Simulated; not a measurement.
# λ, α²F and ρ(T) of Au-Ti-Ti-Au stack of (100) layers

Question: is the lattice of Au-Ti-Ti-Au stack of (100) layers stable, and if so, what are its coupling constant and resistivity?

Method: DFT PBEsol, scalar-relativistic, plane waves, PAW; PAW set soft_1.

Report form: the programs' logs are mostly left out.

## Step 1: Set-up

The cell holds 4 atoms: 2 Au and 2 Ti. Cell: a = 2.923 Å, b = 2.923 Å, c = 17.200 Å, α = 90.0°, β = 90.0°, γ = 90.0°. Vacuum lies along c.

## Step 2: Quick single point

A single point on a coarse mesh shows the starting pressure, whether the crystal is a metal and what a step costs.

input.yaml reads:

```yaml
crystal:
  lattice:
    - [2.92265, 0.0, 0.0]
    - [0.0, 2.92265, 0.0]
    - [0.0, 0.0, 17.19989]
  atoms:
    - { symbol: Au, position: [0.0, 0.0, 0.31976958] }
    - { symbol: Ti, position: [0.5, 0.5, 0.43992319] }
    - { symbol: Ti, position: [0.0, 0.0, 0.56007681] }
    - { symbol: Au, position: [0.5, 0.5, 0.68023042] }
  periodic: [true, true, false]
kpoints:
  mp_grid: { grid: [6, 6, 1] }
hamiltonian:
  xc: pbesol
  pseudopotentials: { kind: paw, paw: { folder: soft_1 }, xc_functional: pbe }
scf:
  occupations: { method: gaussian, width: 0.1 }
output:
  forces: true
  stress: true
  eigenvalues: true
```

Command:

```
> dft run input.yaml --threads 4 --pin off --max-ram 12288MiB --backend cpu --events-out ev --progress --plain --runs-dir out
```

It took 2.7 s on 4 threads of Arm Neoverse V2, shared host; peak memory 0.67 GiB.

This step gave:

```yaml
metallic_on_mesh: yes
gap_on_the_k_mesh: 0 eV
```

## Step 3: Rough relaxation

The start is far from rest, so a relaxation with loose thresholds does the first part.

input.yaml, as its differences from that of step 2:

```diff
@@ -22 +22,6 @@
   eigenvalues: true
+relax:
+  adjacent_minimum: "off"
+  f_tol: 0.05
+  max_steps: 80
+  cell: { stress_2d_tol: 0.02 }
```

Elapsed: 15 s, on 4 threads; peak memory 0.67 GiB.

The steps of the relaxation:

```
step  energy less that of the first step (eV)  largest force component (eV/Å)  volume (Å³)
   1                                   0.0000                          0.9109       309.21
   2                                  -0.3393                          0.0623       295.12
   3                                  -0.3408                          0.0261       294.77
   4                                  -0.3410                          0.0042       295.04
   5                                  -0.3410                          0.0029       295.22
   6                                  -0.3410                          0.0003       295.48
  7*                                  -0.3402                          0.0002       295.48
```

Relaxation steps marked * repeat the geometry before them on a plane-wave basis chosen anew for their cell, so energy and pressure can jump there.

The run keeps the 16 symmetry operations that it works with, so distortions that break them were not tested.

| cell as run | before | after | change |
| --- | --- | --- | --- |
| a (Å) | 2.923 | 2.857 | -2.2 % |
| b (Å) | 2.923 | 2.857 | -2.2 % |

The atoms that moved most (Å, along periodic axes as changes of fractional coordinates times the final cell, across vacuum about the mean position):

```csv
atom,dx,dy,dz,length
Au4,0.000,0.000,-0.219,0.219
Au1,0.000,0.000,0.219,0.219
Ti2,0.000,0.000,0.051,0.051
Ti3,0.000,0.000,-0.051,0.051
```

Final coordinates:

```cif
data_structure
_symmetry_space_group_name_H-M 'P 1'
_symmetry_Int_Tables_number 1
_cell_length_a 2.8570
_cell_length_b 2.8570
_cell_length_c 36.1998
_cell_angle_alpha 90.000
_cell_angle_beta 90.000
_cell_angle_gamma 90.000
_cell_volume 295.48
loop_
_atom_site_label
_atom_site_type_symbol
_atom_site_fract_x
_atom_site_fract_y
_atom_site_fract_z
_atom_site_occupancy
Au1 Au 0.00000 0.00000 0.15798 1
Ti2 Ti 0.50000 0.50000 0.21044 1
Ti3 Ti 0.00000 0.00000 0.26469 1
Au4 Au 0.50000 0.50000 0.31716 1
```

The relaxation ends with a largest force component of 1.8e-4 eV/Å.

## Step 4: Relaxing cell and atoms

The structure is brought to rest under this functional.

input.yaml, the sections that differ from step 3:

```yaml
crystal:
  lattice:
    - [2.8570171441, 0.0, 0.0]
    - [0.0, 2.8570171441, 0.0]
    - [0.0, 0.0, 36.1997735946]
  atoms:
    - { symbol: Au, position: [0.0, 0.0, 0.1579776476] }
    - { symbol: Ti, position: [0.5, 0.5, 0.2104433722] }
    - { symbol: Ti, position: [0.0, 0.0, 0.2646946823] }
    - { symbol: Au, position: [0.5, 0.5, 0.3171604069] }
  periodic: [true, true, false]
kpoints:
  mp_grid: { grid: [10, 10, 1] }
relax:
  adjacent_minimum: "off"
  f_tol: 0.005
  max_steps: 80
  cell: { stress_2d_tol: 0.02 }
# hamiltonian, scf, output: as in step 3
```

It took 24 s on 4 threads; peak memory 0.74 GiB.

Relaxation path:

| step | energy less that of the first step (eV) | largest force component (eV/Å) | volume (Å³) |
| --- | --- | --- | --- |
| 1 | 0.0000 | 0.0679 | 295.48 |
| 2 | -0.0001 | 0.1492 | 296.93 |
| 3 | -0.0015 | 0.0100 | 297.25 |
| 4 | -0.0017 | 0.0093 | 298.18 |
| 5 | -0.0017 | 0.0035 | 298.64 |
| 6 | -0.0019 | 0.0035 | 298.64 |

The log counts 1 steps on a newly chosen plane-wave basis, not all of them marked here; energy and pressure can jump at such steps.

```
cell as run  before  after  change
      a (Å)   2.857  2.872  +0.5 %
      b (Å)   2.857  2.872  +0.5 %
```

The atoms that moved most (Å, along periodic axes as changes of fractional coordinates times the final cell, across vacuum about the mean position):

```csv
atom,dx,dy,dz,length
Au1,0.000,0.000,0.034,0.034
Au4,0.000,0.000,-0.034,0.034
Ti3,0.000,0.000,-0.011,0.011
Ti2,0.000,0.000,0.011,0.011
```

Final coordinates:

```xyz
4
Lattice="2.8722 0.0000 0.0000 0.0000 2.8722 0.0000 0.0000 0.0000 36.1998" Properties=species:S:1:pos:R:3
Au    0.0000    0.0000    5.7523
Ti    1.4361    1.4361    7.6286
Ti    0.0000    0.0000    9.5713
Au    1.4361    1.4361   11.4476
```

The relaxation ends with a largest force component of 0.0035 eV/Å.

## Step 5: Tight relaxation

Residual forces and stress shift phonon frequencies, so the cell is relaxed again, with tight thresholds and the mesh and smearing of this input.

input.yaml, the sections that differ from step 4:

```yaml
crystal:
  lattice:
    - [2.8722347435, 0.0, 0.0]
    - [0.0, 2.8722347435, 0.0]
    - [0.0, 0.0, 36.1997735946]
  atoms:
    - { symbol: Au, position: [0.0, 0.0, 0.158904183] }
    - { symbol: Ti, position: [0.5, 0.5, 0.2107364415] }
    - { symbol: Ti, position: [0.0, 0.0, 0.264401613] }
    - { symbol: Au, position: [0.5, 0.5, 0.3162338715] }
  periodic: [true, true, false]
scf:
  occupations: { method: methfessel_paxton, width: 0.2 }
relax:
  adjacent_minimum: "off"
  f_tol: 0.001
  max_steps: 60
  cell: { stress_2d_tol: 0.002 }
# kpoints, hamiltonian, output: as in step 4
```

Run time: 25 s. Hardware: 4 threads; peak memory 0.74 GiB; 96 s of CPU time.

Little changed from the start: no atom moved by 0.005 Å and no cell edge by 0.1 %.

## Step 6: Phonons by linear response: q 2×2×1, k 6×6×1

Before any scattering is computed, the phonons show whether the structure is a minimum.

input.yaml, the sections that differ from step 5:

```yaml
crystal:
  lattice:
    - [2.8703323436, 0.0, 0.0]
    - [0.0, 2.8703323436, 0.0]
    - [0.0, 0.0, 36.1997735946]
  atoms:
    - { symbol: Au, position: [0.0, 0.0, 0.1588172699] }
    - { symbol: Ti, position: [0.5, 0.5, 0.2106972266] }
    - { symbol: Ti, position: [0.0, 0.0, 0.2644408279] }
    - { symbol: Au, position: [0.5, 0.5, 0.3163207846] }
  periodic: [true, true, false]
kpoints:
  mp_grid: { grid: [6, 6, 1] }
output:
  eigenvalues: true
phonons:
  method: dfpt
  qmesh: [2, 2, 1]
  temperatures: { t_max: 1000, t_step: 50 }
  qpath:
    path: [[0.0, 0.0, 0.0], [0.0, 0.5, 0.0], [0.5, 0.5, 0.0], [0.0, 0.0, 0.0]]
    npoints: 10
# hamiltonian, scf: as in step 5
# relax: removed
```

Elapsed: 3.3 min, on 4 threads; peak memory 1.2 GiB.

Numbers from this step:

```
zero point energy                                                              : 0.1175 eV/cell
share of imaginary modes in the plain interpolation between solved wavevectors : 0
highest frequency, solved or plainly interpolated                              : 335.7 cm⁻¹
```

Solved on the 2×2×1 mesh alone; all other wavevectors are interpolated. The phonon branches at the labelled points (cm⁻¹):

```csv
point,branch 1,branch 2,branch 3,branch 4,branch 9,branch 10,branch 11,branch 12
Γ,0,0,0,46,182,211,211,336
halfway,46,50,54,58,198,210,261,306
X,62,62,66,66,228,228,291,291
halfway,73,73,92,92,246,246,296,296
M,80,80,114,114,287,287,308,308
halfway,63,64,88,88,226,254,259,291
Γ,0,0,0,46,182,211,211,336
```

Among the solved wavevectors the lowest mode, translations apart, is 46.1 cm⁻¹, so these are real on this k mesh.

## Step 7: Electron–phonon run: q 2×2×1, k 6×6×1, scattering 8×8×1

A first run on coarse meshes.

input.yaml, as its differences from that of step 6:

```diff
@@ -27 +27,6 @@
     npoints: 10
+  electrical_resistivity:
+    mesh: [8, 8, 1]
+    temperatures: [20.0, 50.0, 77.0, 100.0, 150.0, 200.0, 300.0, 400.0, 600.0, 800.0]
+  superconductivity: { mesh: [8, 8, 1], eliashberg_equations: false }
+  electron_occupations: "off"
```

Elapsed: 3 min, on 4 threads; peak memory 2.1 GiB.

Numbers from this step:

```yaml
cell_height: 36.2 Å
sheet_resistance_300k: 80.53 Ω/square, mean in the plane
resistivity_at_300_k: 29.15 μΩ cm, mean of the axes, of the whole cell with its vacuum
coupling_constant_lambda: 0.2118
density_of_states_at_the_fermi_level: 0.9416 states/eV a spin and cell
log_mean_phonon_energy_omega_log: 15.72 meV
transport_coupling_constant_lambda_tr: 0.1914, 0.1914, 0 (xx, yy, zz)
drude_plasma_energy: 2.662, 2.662, 0 eV (xx, yy, zz), of the whole cell with its vacuum
second_moment_phonon_energy_omega: 22.45 meV
```

Of the whole cell with its vacuum, so only the sheet resistance is a property of the layer; the means are those of the plane. Resistivity, by row:

```csv
T (K),ρ_xx (μΩ cm),ρ_yy,ρ_zz,"ρ by Ziman's lowest order, mean","ρ by relaxation times, mean",within 2 % of the coarser mesh
20,0.1152,0.1152,-,0.1965,0.1151,no
50,1.611,1.611,-,1.911,1.554,no
77,3.926,3.926,-,4.436,3.763,no
100,6.393,6.393,-,7.023,6.1,no
150,12.29,12.29,-,13.05,11.7,no
200,18.14,18.14,-,19.09,17.27,no
300,29.15,29.15,-,31.01,27.79,no
400,39.5,39.5,-,43.18,37.68,no
600,58.95,58.95,-,69.71,56.24,no
800,78.02,78.02,-,99.64,74.43,no
```

Some states were left unconverged by the eigensolver. By its own test the run is not converged in the mesh. λ = 0.212 and 80.5 Ω per square at 300 K. The run's own test puts 20 % between its two finest meshes on the component of the resistivity at 300 K that moves most, so it is not converged. By the run's own test λ moves by 19 % between its two finest scattering meshes.

## Step 8: Electron–phonon run: q 2×2×1, k 8×8×1, scattering 12×12×1

The next rung changes the k mesh of the density and its response; the scattering mesh, which samples the Fermi surface.

input.yaml, as its differences from that of step 7:

```diff
@@ -12,3 +12,3 @@
 kpoints:
-  mp_grid: { grid: [6, 6, 1] }
+  mp_grid: { grid: [8, 8, 1] }
 hamiltonian:
@@ -28,5 +28,4 @@
   electrical_resistivity:
-    mesh: [8, 8, 1]
+    mesh: [12, 12, 1]
     temperatures: [20.0, 50.0, 77.0, 100.0, 150.0, 200.0, 300.0, 400.0, 600.0, 800.0]
-  superconductivity: { mesh: [8, 8, 1], eliashberg_equations: false }
-  electron_occupations: "off"
+  superconductivity: { mesh: [12, 12, 1] }
```

It took 4.5 min on 4 threads; peak memory 2.5 GiB.

Numbers from this step:

| Quantity | Value |
| --- | --- |
| zero point energy | 0.1158 eV/cell |
| highest frequency, solved or plainly interpolated | 318.3 cm⁻¹ |
| sheet resistance 300K | 83.24 Ω/square, mean in the plane |
| resistivity at 300 K | 30.13 μΩ cm, mean of the axes, of the whole cell with its vacuum |
| coupling constant λ | 0.2279 |
| density of states at the Fermi level | 0.8495 states/eV a spin and cell |
| log mean phonon energy ħω_log | 13.46 meV |
| transport coupling constant λ_tr | 0.1735, 0.1735, 0 (xx, yy, zz) |
| Drude plasma energy | 2.481, 2.481, 0 eV (xx, yy, zz), of the whole cell with its vacuum |
| second-moment phonon energy ħω₂ | 20.70 meV |

Some states were left unconverged by the eigensolver. By its own test the run is not converged in the mesh. λ = 0.228 and 83.2 Ω per square at 300 K, against 0.212 and 80.5 in the run with q 2×2×1, k 6×6×1, scattering 8×8×1 (+7.6 % and +3.4 %). The run's own test puts 5 % between its two finest meshes on the component of the resistivity at 300 K that moves most, more than that change.

## Step 9: Electron–phonon run: scattering mesh 20×20×1

The next rung changes the scattering mesh, which samples the Fermi surface.

input.yaml, as its differences from that of step 8:

```diff
@@ -28,4 +28,4 @@
   electrical_resistivity:
-    mesh: [12, 12, 1]
+    mesh: [20, 20, 1]
     temperatures: [20.0, 50.0, 77.0, 100.0, 150.0, 200.0, 300.0, 400.0, 600.0, 800.0]
-  superconductivity: { mesh: [12, 12, 1] }
+  superconductivity: { mesh: [20, 20, 1] }
```

Elapsed: 4.8 min, on 4 threads; peak memory 2.5 GiB; 18 min of CPU time.

This step gave:

```
sheet resistance 300K                : 86.66 Ω/square, mean in the plane
resistivity at 300 K                 : 31.37 μΩ cm, mean of the axes, of the whole cell with its vacuum
coupling constant λ                  : 0.2036
density of states at the Fermi level : 0.7118 states/eV a spin and cell
log mean phonon energy ħω_log        : 12.42 meV
transport coupling constant λ_tr     : 0.1453, 0.1453, 0 (xx, yy, zz)
Drude plasma energy                  : 2.288, 2.288, 0 eV (xx, yy, zz), of the whole cell with its vacuum
second-moment phonon energy ħω₂      : 19.99 meV
```

Of the whole cell with its vacuum, so only the sheet resistance is a property of the layer; the means are those of the plane. Resistivity, by row:

```csv
T (K),ρ_xx (μΩ cm),ρ_yy,ρ_zz,"ρ by Ziman's lowest order, mean","ρ by relaxation times, mean",within 2 % of the coarser mesh
20,0.1104,0.1104,-,0.2075,0.1232,yes
50,1.607,1.607,-,2.039,1.607,yes
77,4.004,4.004,-,4.729,3.894,no
100,6.55,6.55,-,7.505,6.303,no
150,12.7,12.7,-,14.24,12.15,no
200,19.01,19.01,-,21.47,18.18,no
300,31.37,31.37,-,36.9,29.99,no
400,43.09,43.09,-,53.4,41.14,no
600,64.6,64.6,-,89.31,61.43,no
800,85.28,85.28,-,129.1,80.8,no
```

Some states were left unconverged by the eigensolver. By its own test the run is not converged in the mesh. λ = 0.204 and 86.7 Ω per square at 300 K, against 0.228 and 83.2 in the run with q 2×2×1, k 8×8×1, scattering 12×12×1 (-10.7 % and +4.1 %). N(E_F) moves by -16.2 % and the coupling-weighted phonon energy by -3.4 %; λ goes as N/ω², which would give -10.1 % if the matrix elements stayed. The run's own test puts 8 % between its two finest meshes on the component of the resistivity at 300 K that moves most, more than that change.

(Continued in part 2 of 2.)

[Logs are printed without paths, hosts, clocks, repeated set-up lines and the standing remarks that a program may print on its own settings, such as how far it seeks lower states.]

[Hosts, paths, dates, database ids (printed as entryN), source tags and the programs' standing remarks are cut or masked in the printed files.]
